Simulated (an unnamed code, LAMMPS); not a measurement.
# A frame of Ca2+ TFSI- in fluoroethylene carbonate and trimethyl phosphate from 350 K (143 atoms): where an added charge goes, part 3 of 4

Does an extra electron or hole in a frame of Ca2+ TFSI- in fluoroethylene carbonate and trimethyl phosphate from 350 K (143 atoms) stay spread out, or do the atoms trap it?

unnamed code; Kohn-Sham DFT, PBE+D3(BJ), PAW (set soft_2), plane waves.

The cell: 26 C, 37 O, 3 P, 36 H, 4 N, 8 S, 27 F and 2 Ca. The network of contacts between molecules at the start is that of the classical potential that made the cell. Only the Γ point is sampled, in a cell whose shortest periodic width is 12 Å. The liquid is relaxed first.

So far. Step 2 (Single point at the start): The r.m.s. force at the start is 1.1 eV/Å. Step 3 (Relaxation): The relaxation converged after 73 steps, 10.4 eV below its start, with a largest force component of 0.050 eV/Å.

## (4) Single point at the relaxed geometry

The electronic structure is read at the final geometry, in a run of its own.

input.yaml

```yaml
crystal:
  lattice:
    - [12.47633, 0.0, 0.0]
    - [0.0, 12.47633, 0.0]
    - [0.0, 0.0, 12.47633]
  atoms:
    - { symbol: C, position: [0.73893, 0.19574, 0.72367] }
    - { symbol: O, position: [0.77811, 0.09894, 0.7735] }
    - { symbol: P, position: [0.90046, 0.08567, 0.80558] }
    - { symbol: O, position: [0.97935, 0.12266, 0.7239] }
    - { symbol: O, position: [0.90811, 0.96361, 0.83553] }
    - { symbol: C, position: [0.82707, 0.88374, 0.81265] }
    [... 131 atom lines left out ...]
    - { symbol: O, position: [0.40623, 0.82363, 0.64685] }
    - { symbol: H, position: [0.4973, 0.82113, 0.78421] }
    - { symbol: H, position: [0.6116, 0.92823, 0.65956] }
    - { symbol: H, position: [0.65948, 0.79726, 0.62031] }
    - { symbol: Ca, position: [0.10482, 0.16692, 0.59895] }
    - { symbol: Ca, position: [0.30975, 0.84742, 0.2908] }
kpoints:
  mp_grid: { grid: [1, 1, 1] }
hamiltonian:
  xc: pbe
  dispersion: d3bj
scf:
  occupations: { method: fixed }
output:
  forces: true
  stress: true
  populations: intrinsic
  dos:
    method: { smearing: { sigma: 0.1 } }
    de: 0.1
    projected: { site_lists: { C: [C], Ca: [Ca], F: [F], H: [H], "N": ["N"] } }
  eigenvalues: true
  write_density: true
  write_potential: true
  volumetric_format: npy
```

The run is started by

```bash
$ dft run input.yaml --threads 4 --pin off --max-ram 8192MiB --backend cpu --events-out ev --progress --plain --runs-dir out
```

Numbers of over 12 decimals in the logs are rounded to 6 here.

The log of the run:

```text
[...]
Crystal: 143 atoms, lattice volume = 1942.051 Å³
Basis set: ecut = 420 eV, 37993 PW (Γ), exchange–correlation on 180×180×180 points (8 copies of the dense FFT grid, shifted against one another)
Bands: 470, of which v1, the nominal top of the filled ones, is band 327 counted from 1 (326 counted from 0)
Symmetry: 1 space group operations
[...]
k-points: 1
[...]
SCF iter   1: F=—  HF=-64554.722643 eV  |F-HF|=—  |Δ(HF+E_count)|=         —  Δρ=5.21e-3  dr2=7.08e-1  ethr=1.77e-3  ⟨swp⟩=6.0  Hψ=1773  notcnv=0  defer=141
[...]
SCF iter  11: F=-64554.470616 eV  HF=-64554.470616 eV  |F-HF|=2.74e-8  |Δ(HF+E_count)|=   2.17e-8  Δρ=1.36e-6  dr2=3.29e-8  ethr=1.53e-11  ⟨swp⟩=25.0  Hψ=5187  notcnv=0
SCF 1 converged in 11 iterations: F = -64554.470616 eV  dr2 = 3.29e-8
[...]
WARN: The input density's exchange-correlation potential varies sharply where the density is thin. Do not read a vacuum level from v_tot or v_xc, or from such a field of the output density. On a cell that repeats whose density bears no net charge and no dipole along the vacuum's axis use v_es (v_loc + v_h of the components); [...]
SCF converged after 11 iterations
Free energy (F): -64554.470616 eV
[...]
Internal energy: -64554.470616 eV  (E = F + TS)
E sigma→0 (E₀):  -64554.470616 eV
Fermi energy:    -0.325714 eV
[...]
--- Forces (eV/Å), atoms counted from 1 ---
  atom   1  C     -0.01886016     0.04948388    -0.01465604
  atom   2  O     -0.01441902    -0.02359279     0.00059837
  atom   3  P      0.01962303     0.00492409     0.00446158
  atom   4  O      0.00289072    -0.00275363    -0.00169953
  atom   5  O     -0.00420745     0.00224303    -0.00497974
  atom   6  C      0.00171877    -0.00724877    -0.00276506
  atom   7  O      0.00741818     0.01553283     0.00245780
  atom   8  C      0.00348878    -0.00225954    -0.00166639
  atom   9  H     -0.00951147    -0.00680969     0.01865069
  atom  10  H      0.03475071     0.00256022     0.00705486
  atom  11  H     -0.00661197    -0.02851944    -0.01805519
  atom  12  H      0.00127970     0.00070727     0.00058200
  atom  13  H     -0.00089105     0.00362625    -0.00233554
  atom  14  H     -0.00184871     0.00140121    -0.00031017
[...]
atom 142  Ca    -0.01629507    -0.00842151     0.01280033
  atom 143  Ca    -0.00175407    -0.00436383     0.00648953
  max |Σ_I F_I| component: 6.36e-5 eV/Å
--- Stress (GPa, compression-positive) ---
       -0.033888      -0.208146       0.068137
       -0.208145      -0.013947      -0.043636
        0.068136      -0.043636      -0.089097
  P = ⅓ Tr σ = -0.0456 GPa (-0.456 kbar)
--- Band table (eV) ---
[...]
--- intrinsic populations: 143 sites ---
  site symbol       q [e]
     0      C      4.3166
     1      O      6.6332
     2      P      2.8518
[...]
142     Ca      8.2812
  spilling = -0.000000 (of n_electrons = 654.000000)
```

It took 45 s on 4 threads of Intel Xeon Platinum 8175M at 2.50GHz (Skylake/Cascade Lake), shared host; peak memory 3 GiB; 2.7 min of CPU time.

The program notes that the exchange-correlation potential is rough where the density is thin.

The run gave:

```yaml
free_energy: -64554.4706 eV
free_energy_per_atom: -451.4299 eV/atom
scf_cycles: 11
pressure: -0.04564 GPa
r_m_s_force_component: 0.00908 eV/Å
longest_force: 0.06936 eV/Å
fermi_energy: -0.3257 eV
spacing_of_highest_filled_and_lowest_empty_level: 4.971 eV
```

Intrinsic-atomic-orbital charges by element and coordination:

```
element  coordination  atoms  mean charge (e)  spread   least    most
      C           all     26             0.17   0.431  -0.329   0.684
      C             3      3            0.683  8.0e-4   0.682   0.684
      C             4     23            0.103   0.414  -0.329   0.621
     Ca           all      2             1.72   0.004    1.72    1.73
      F           all     27           -0.263   0.019  -0.322  -0.241
      H           all     36            0.199  0.0178   0.161   0.230
      N           all      4            -1.09  0.0098   -1.11   -1.08
      O           all     37           -0.726   0.234   -1.05  -0.306
      O             1      9           -0.893  0.0222  -0.942  -0.868
      O             2     27           -0.672   0.251   -1.05  -0.306
      O             3      1           -0.671       0  -0.671  -0.671
      P           all      3             2.13  0.0237    2.10    2.15
      S           all      8             2.11  0.0114    2.09    2.13
```

Density of states as counts of states in windows of 1 eV (from the Fermi level), total and the larger projections:

```
from (eV)  to (eV)  total   F p   C p  H s
      -10       -9   14.0   3.2   3.6  0.0
       -9       -8   39.5  24.5   7.4  0.1
       -8       -7   24.0   3.8   5.6  1.9
       -7       -6   29.6   1.2   5.1  2.3
       -6       -5   54.1  19.5   7.4  2.6
       -5       -4   87.8  44.7  12.2  5.2
       -4       -3   53.5  29.9   4.2  1.9
       -3       -2   45.8   4.7   4.9  3.0
       -2       -1   66.7   3.3   5.2  3.6
       -1        0   31.8   0.9   1.7  1.5
        0        1    1.1   0.0   0.0  0.1
        1        4    0.0   0.0   0.0  0.0
        4        5    1.4   0.0   0.7  0.0
```

With fixed occupations the program's Fermi level is the highest filled level; weight inside the gap is the broadening of levels at its edges.

Between -26 and -10 eV lie 186 more states.

Not all projections were asked for or kept, so they needn't add up to the total.

The levels nearest the highest filled one (over half full), pooled over k-points and spins:

```
level less the highest filled one (eV)  occupation
                                -0.489           2
                                -0.285           2
                                -0.199           2
                                -0.140           2
                               -0.0837           2
                                     0           2
                                  4.97           0
                                  5.22           0
                                  5.33           0
                                  5.48           0
                                  5.71           0
                                  5.77           0
```

Electrostatic potential energy in the ab plane at fractional z = 0.009, with atoms of C and H and N and S and F and O within 0.2 Å of it. With pseudopotentials it is smooth inside the atoms' cores, unlike the true potential.

Ten even steps from '0' (-41 eV) to '9' (7 eV), each cell a mean:
```
99655434100332257774259999999999999
99973003534301027899999999999999999
99875335788510037999999999999999999
88876678899876689999988999999999999
33676788999999999999412799999999998
55788878999999999998100599999999998
99999978999999999998513789974379999
99999999999999999987100477630049999
99999999998899999986311563123489999
99999999998799999998877874247899999
99999999999999999999999987678999999
99999999999999999999999983137999999
99999999999988999999999984137899999
99877899999999999999999998767899999
98634899999999999999999998888888999
99767899999999999999986689999988999
99999999999999999999940039999999999
99999999999999999999951149999999999
99999999999999999999998899999999999
99999999999999977999999999998767899
99999999999999511699999999745101699
99999999999999611589999999755102799
99889999999998730154469999999755899
98437888523788741230017999999986899
```
Columns run along a (12.5 Å; values clipped at the 3rd and 97th percentile), rows up along b (12.5 Å). Atoms in or near the plane, at fractional coordinates: C at (0.86, 0.12), H at (0.78, 0.12), N at (0.27, 0.98), S at (0.38, 0.92), F at (0.57, 0.01), F at (0.65, 0.29), O at (0.82, 0.68), C at (0.61, 0.67), F at (0.61, 0.78).

Valence density in the ab plane at fractional z = 0.009, with atoms of C and H and N and S and F and O within 0.2 Å of it. It is the smooth field of the valence electrons, not physical close to the nuclei.

Values in units of 1e0 e/Å³, 13 rows by 16 columns, each cell a mean:
```
0.2 1.0 0.9 1.4 2.6 1.4 0.9 0.7 0.7 1.8 0.2 0.0 0.0 0.0 0.0 0.0
0.2 0.4 1.0 0.5 0.3 0.7 1.0 0.4 0.0 0.1 0.1 0.0 0.0 0.0 0.0 0.0
2.6 0.7 0.5 0.3 0.1 0.1 0.3 0.1 0.2 4.1 3.3 0.1 0.0 0.1 0.0 0.4
0.5 0.1 0.5 0.6 0.1 0.0 0.0 0.0 0.2 2.1 1.8 0.2 1.1 2.5 0.3 0.1
0.0 0.0 0.0 0.1 0.1 0.2 0.0 0.1 0.6 1.2 1.2 0.8 1.7 2.6 0.3 0.0
0.0 0.0 0.0 0.0 0.1 0.3 0.1 0.0 0.2 0.2 0.2 0.7 0.8 0.2 0.0 0.0
0.1 0.2 0.1 0.0 0.1 0.2 0.1 0.0 0.0 0.0 0.1 1.2 1.9 0.3 0.0 0.0
0.2 1.0 0.4 0.2 0.1 0.1 0.0 0.0 0.0 0.0 0.1 0.3 0.6 0.4 0.3 0.1
0.2 0.8 0.3 0.2 0.1 0.0 0.0 0.0 0.0 0.4 2.7 0.6 0.1 0.4 0.5 0.1
0.0 0.0 0.0 0.0 0.0 0.0 0.0 0.0 0.0 0.8 5.7 1.0 0.0 0.0 0.1 0.0
0.0 0.0 0.0 0.0 0.0 0.0 0.4 1.1 0.1 0.0 0.1 0.1 0.2 0.5 0.5 0.1
0.0 0.1 0.0 0.0 0.0 0.1 1.5 4.1 0.5 0.1 0.0 0.1 0.9 1.6 1.2 0.1
0.4 1.5 0.4 0.5 1.4 0.4 0.5 1.3 2.2 5.5 0.4 0.0 0.1 0.4 0.7 0.1
```
Columns run along a (12.5 Å), rows up along b (12.5 Å). Atoms in or near the plane, at fractional coordinates: C at (0.86, 0.12), H at (0.78, 0.12), N at (0.27, 0.98), S at (0.38, 0.92), F at (0.57, 0.01), F at (0.65, 0.29), O at (0.82, 0.68), C at (0.61, 0.67), F at (0.61, 0.78).

Between filled and empty levels lie 4.97 eV (at Γ alone); a semilocal functional tends to put such gaps too low. In a disordered cell it changes from sample to sample and from frame to frame. Mean intrinsic-atomic-orbital charges: C +0.17, Ca +1.72, F -0.26, H +0.20, N -1.09, O -0.73 e.

## (5) An extra electron, atoms held

The electron count changes by one with the atoms held: a vertical process, on a uniform background, with spin and a narrow Fermi–Dirac smearing. Its energy against the neutral cell hangs on the program's zero of potential.

input.yaml

```yaml
crystal:
  lattice:
    - [12.47633, 0.0, 0.0]
    - [0.0, 12.47633, 0.0]
    - [0.0, 0.0, 12.47633]
  atoms:
    [... the 143 atom lines of step 4 ...]
total_charge: -1
kpoints:
  mp_grid: { grid: [1, 1, 1] }
hamiltonian:
  xc: pbe
  dispersion: d3bj
scf:
  occupations: { method: fermi_dirac, width: 0.01 }
  lower_state_search: "off"
output:
  forces: true
  stress: true
  populations: intrinsic
  dos:
    method: { smearing: { sigma: 0.08 } }
    de: 0.1
    projected: { site_lists: { C: [C], Ca: [Ca], F: [F], H: [H], "N": ["N"] } }
  eigenvalues: true
  write_density: true
  write_potential: true
  volumetric_format: npy
magnetization:
  spin_polarized: true
  initial_magnetization: 1
```

The log of the run:

```text
[...]
Crystal: 143 atoms, lattice volume = 1942.051 Å³
Basis set: ecut = 420 eV, 37993 PW (Γ), exchange–correlation on 180×180×180 points (8 copies of the dense FFT grid, shifted against one another)
Bands: 471, of which v1, the nominal top of the filled ones, is band 328 counted from 1 (327 counted from 0)
Symmetry: 1 space group operations
[...]
k-points: 1
[... 17 lines on functional and potentials left out ...]
Starting moments: Σ|m| = 1 μB on 143 of 143 sites
[...]
SCF iter   1: F=—  HF=-64692.020433 eV  |F-HF|=—  |Δ(HF+E_count)|=         —  Δρ=1.05e-1 (↑1.05e-1 ↓1.04e-1)  dr2=1.99e3  dr2_m=1.30e-1  M=1.000 μB ∫|m|=1.044 μB  β_m=1.00  ethr=3.10e-3  ⟨swp⟩=11.0  Hψ=5835  notcnv=0  defer=140
[...]
spin=Collinear: Resta preconditioning applied to the charge; magnetization (m = ρ↑ − ρ↓) channel mixes plain (no charge-response kernel on spin).
SCF iter   2: F=—  HF=-64610.929034 eV  |F-HF|=—  |Δ(HF+E_count)|=         —  Δρ=4.46e-2 (↑4.43e-2 ↓4.46e-2)  dr2=1.67e2  dr2_m=9.35e-2  M=0.013 μB ∫|m|=0.121 μB  β_m=0.30  ethr=3.10e-3  ⟨swp⟩=6.0  Hψ=2280  notcnv=0  defer=266
[...]
SCF iter   6: F=—  HF=-64549.951779 eV  |F-HF|=—  |Δ(HF+E_count)|=   6.98e-1  Δρ=6.12e-3 (↑6.12e-3 ↓6.06e-3)  dr2=2.59e0  dr2_m=6.87e-3  M=0.052 μB ∫|m|=0.084 μB  β_m=0.30  ethr=1.23e-3  ⟨swp⟩=5.0  Hψ=1518  notcnv=0  defer=272
[...]
spin-set hold released at iteration 6 (site moments contracting): the magnetisation degrees of freedom join the quasi-Newton model from the next iteration; the mixer history was flushed
SCF iter   7: F=—  HF=-64549.522768 eV  |F-HF|=—  |Δ(HF+E_count)|=   4.29e-1  Δρ=5.87e-3 (↑5.87e-3 ↓3.90e-3)  dr2=2.48e0  dr2_m=5.28e-2  M=0.452 μB ∫|m|=0.472 μB  β_m=0.29  ethr=3.96e-4  ⟨swp⟩=6.0  Hψ=2410  notcnv=0  defer=272
[...]
SCF iter  34: F=-64549.443104 eV  HF=-64549.443104 eV  |F-HF|=3.20e-10  |Δ(HF+E_count)|=  2.91e-11  Δρ=1.31e-7 (↑1.31e-7 ↓1.05e-7)  dr2=5.61e-10  dr2_m=1.62e-10  M=0.934 μB ∫|m|=0.996 μB  ethr=1.00e-12  ⟨swp⟩=7.0  Hψ=4738  notcnv=0
SCF 1 converged in 34 iterations: F = -64549.443104 eV  dr2 = 5.61e-10
[...]
SCF converged after 34 iterations
Magnetization: 0.9339 μB (327.9670 up, 327.0330 down)
Absolute magnetization: 0.9999 μB (∫|ρ↑−ρ↓|, with the PAW one-centre terms)
[...]
Per-site moments (μB) at R_I (Å): [(0.00102474, 0.451051), (0.00051978, 0.595490), (0.000165592, 0.614645), (0.000247555, 0.614645), (0.000104142, 0.597307), [...]
Free energy (F): -64549.443104 eV
[...]
Internal energy: -64549.436167 eV  (E = F + TS)
E sigma→0 (E₀):  -64549.439636 eV
Entropy (-TS):   -0.006937 eV (-0.049 meV/atom)
Fermi energy:    5.174607 eV
[...]
--- Forces (eV/Å), atoms counted from 1 ---
  atom   1  C     -0.03199335     0.08734627    -0.05161278
  atom   2  O      0.03250640    -0.10750402     0.09798063
  atom   3  P      0.03835867     0.10447181    -0.27395529
  atom   4  O     -0.08072504    -0.08943120     0.17456657
  atom   5  O     -0.00948903    -0.02937359     0.04569959
  atom   6  C      0.00080632    -0.01366782    -0.01769712
  atom   7  O     -0.00454315     0.01129421     0.11420216
  atom   8  C      0.03087622     0.00994902    -0.03503342
  atom   9  H     -0.00691429     0.02721767     0.03121266
  atom  10  H      0.03157249    -0.00765171     0.00669817
  atom  11  H      0.00217244    -0.02426276    -0.04006498
  atom  12  H      0.00277822     0.00032781     0.00507771
  atom  13  H      0.00030016     0.00165244    -0.01050598
  atom  14  H     -0.00693579     0.00506149    -0.00170062
[...]
atom 142  Ca    -0.19435625     0.30662616    -0.14596875
  atom 143  Ca     0.24660960    -0.04333100     0.29938750
  max |Σ_I F_I| component: 4.80e-6 eV/Å
--- Stress (GPa, compression-positive) ---
        0.307082      -0.295512       0.094707
       -0.295512       0.225743      -0.064601
        0.094707      -0.064601       0.205233
  P = ⅓ Tr σ = 0.2460 GPa (2.460 kbar)
--- Band table (eV) ---
[...]
--- intrinsic populations: 143 sites ---
  site symbol       q [e]    m [muB]
     0      C      4.3254     0.0077
     1      O      6.6373     0.0012
     2      P      2.8553     0.0007
[...]
142     Ca      8.2965     0.0122
  spilling = -0.000000 (of n_electrons = 655.000000)
```

The job ended after 3.3 min (4 threads; peak memory 5 GiB).

An extra electron, atoms held: the energy stands 5.03 eV above that of the reference, with a moment of 0.93 μB.

The levels nearest the highest filled one (over half full), pooled over k-points and spins:

```
level less the highest filled one (eV)  occupation
                                 -5.67           1
                                 -5.58           1
                                 -5.58           1
                                     0       0.905
                                0.0496       0.062
                                0.0563       0.033
                                 0.119           0
                                 0.161           0
```

Spin density in the ab plane at fractional z = 0.009, with atoms of C and H and N and S and F and O within 0.2 Å of it.

Ten even steps from '0' (-0.13 × 1e-2 e/Å³) to '9' (1.02 × 1e-2 e/Å³), each cell a mean:
```
11111342000169402212111111111111111
11112795111123111111111111111111111
11111242112442111111111111111111111
11122111112221111111111111111111111
11112211111111111111111111111111111
11111111111111111111111111111111111
11111111111111111111111111111111111
11111111111111111111111111111111111
11111111111111111111111111111111111
11111111111111111111111111111111111
11111111111111111111111111111111111
11111111111111111111111111111111111
11111111111111111111111111111111111
11111111111111111111111111211111111
11111111111111111111111111111111111
11111111111111111111111111111111111
11111111111111111111111111111111111
11111111111111111111111111111111111
11111111111111111111111111111111111
11111111111111111111111111111111111
11111111111111111111111111111111111
11111111111111111111111111111111111
11111111111111111111111111111111111
11121111110123113314211111111111111
```
Columns run along a (12.5 Å), rows up along b (12.5 Å). Atoms in or near the plane, at fractional coordinates: C at (0.86, 0.12), H at (0.78, 0.12), N at (0.27, 0.98), S at (0.38, 0.92), F at (0.57, 0.01), F at (0.65, 0.29), O at (0.82, 0.68), C at (0.61, 0.67), F at (0.61, 0.78).

(Part 3 of 4 ends here.)

[Logs are printed without paths, hosts, clocks, repeated set-up lines and the standing remarks that a program may print on its own settings, such as how far it seeks lower states.]

[Hosts, paths, dates, database ids (printed as entryN), source tags and the programs' standing remarks are cut or masked in the printed files.]
